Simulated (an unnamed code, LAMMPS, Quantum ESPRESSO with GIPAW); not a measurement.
# P4Si3Ca10O26: which units give the 29Si lines?

The model is a phosphosilicate glass of 43 atoms, P4Si3Ca10O26, relaxed by DFT. Its 29Si parameters were calculated by GIPAW (PBE, shifts against TMS).

Simulated spectrum: 29Si MAS at 10 kHz, 18.8 T (159.2 MHz), lines broadened by 4 ppm; rigid lattice, with dipolar and J couplings left out.

δ (ppm), intensity and a bar:
```
      0.1       0.00 
     -5.1       0.00 
    -10.2       0.00 
    -15.4       0.00 
    -20.6       0.02 #
    -25.8       0.00 
    -31.0       0.00 
    -36.2       0.01 
    -41.4       0.00 
    -46.6       0.00 
    -51.8       0.00 
    -57.0       0.00 
    -62.2       0.00 
    -67.4       0.00 
    -72.5       0.01 
    -77.7       0.02 #
    -82.9       0.63 ###################
    -84.7       1.00 ##############################
    -88.1       0.17 #####
    -93.3       0.09 ###
    -96.8       0.52 ################
    -98.5       0.31 #########
   -103.7       0.01 
   -108.9       0.00 
   -114.1       0.00 
   -119.3       0.00 
   -124.5       0.00 
   -129.7       0.00 
   -134.9       0.00 
   -140.0       0.00 
   -145.2       0.01 
   -150.4       0.01 
   -155.6       0.00 
   -160.8       0.01 
   -166.0       0.00 
   -171.2       0.00 
   -176.4       0.00 
   -181.1       0.00
```

Well-separated maxima, weaker and overlapping ones left out (ppm: height): -84.7: 1.00, -96.8: 0.52. Spinning sidebands lie 63 ppm apart.

```csv
line,δ_iso (ppm),span on the shift scale (ppm)
1,-84.2,46.8
2,-85.0,78.4
3,-96.8,64.2
```

Q: Sort the Si atoms by their surroundings.

In the model: Q1: lines 1, 2; Q3: line 3. The classes stand apart in shift.

```csv
atom,surroundings,further,mean bond (Å),bridge angle (°),δ_iso (ppm)
Si5,Q1,next 1 Si,1.647,138,-84.2
Si6,Q1,next 1 Si,1.662,142,-85.0
Si7,Q3,"next 1 P, 2 Si",1.649,141,-96.8
```

The mean 29Si shift falls with the number of bridging anions, by 6 ppm per bridge from Q1 to Q3, the order on which Qn assignments rest, though with so few atoms angles weigh in as well. The shares of structural units belong to this one small cell, cooled at 50 K/ps, and are not those of a real glass. With so few bridging anions this composition lies at or beyond the edge of glass formation, so the cell is a disordered model more than a glass that can be cast. The response used a single k-point, (¼, ¼, ¼). In tests on three oxide cells of about 25 atoms that left errors of 1 to 3.5 ppm on Si and Al, under 1 ppm on B, Li and H and 5 to 12 ppm on O (r.m.s., against a shifted 2×2×2 mesh); other nuclei were not tested. Spans missed by up to 10 ppm on Si and Al and by tens of ppm on O, so none are given for anions. The reference line of 29Si has a scatter of 1.4 ppm.

Wall times in the study that this comes from, which may hold more runs than are used here (PBE, Ca10Si3P4O26, 43 atoms, k-mesh 1×1×1, cutoff 50 Ry), all on 4 MPI ranks of Arm Neoverse V1, shared host:

| program | run | wall time |
| --- | --- | --- |
| Quantum ESPRESSO's pw.x | SCF | 5.7 min |
| Quantum ESPRESSO's gipaw.x | NMR shieldings | 38 min |

Each time is that of one step. Some steps read the files of earlier runs, which need not all be listed here.

[Logs are printed without paths, hosts, clocks, repeated set-up lines and the standing remarks that a program may print on its own settings, such as how far it seeks lower states.]

[Hosts, paths, dates, database ids (printed as entryN), source tags and the programs' standing remarks are cut or masked in the printed files.]

[Where a shifted k mesh is named, it is that of the shielding runs; field gradients and relaxations by the unnamed code can have run on the unshifted mesh.]

[This study's Quantum ESPRESSO runs used a patched development version (8.0dev).]
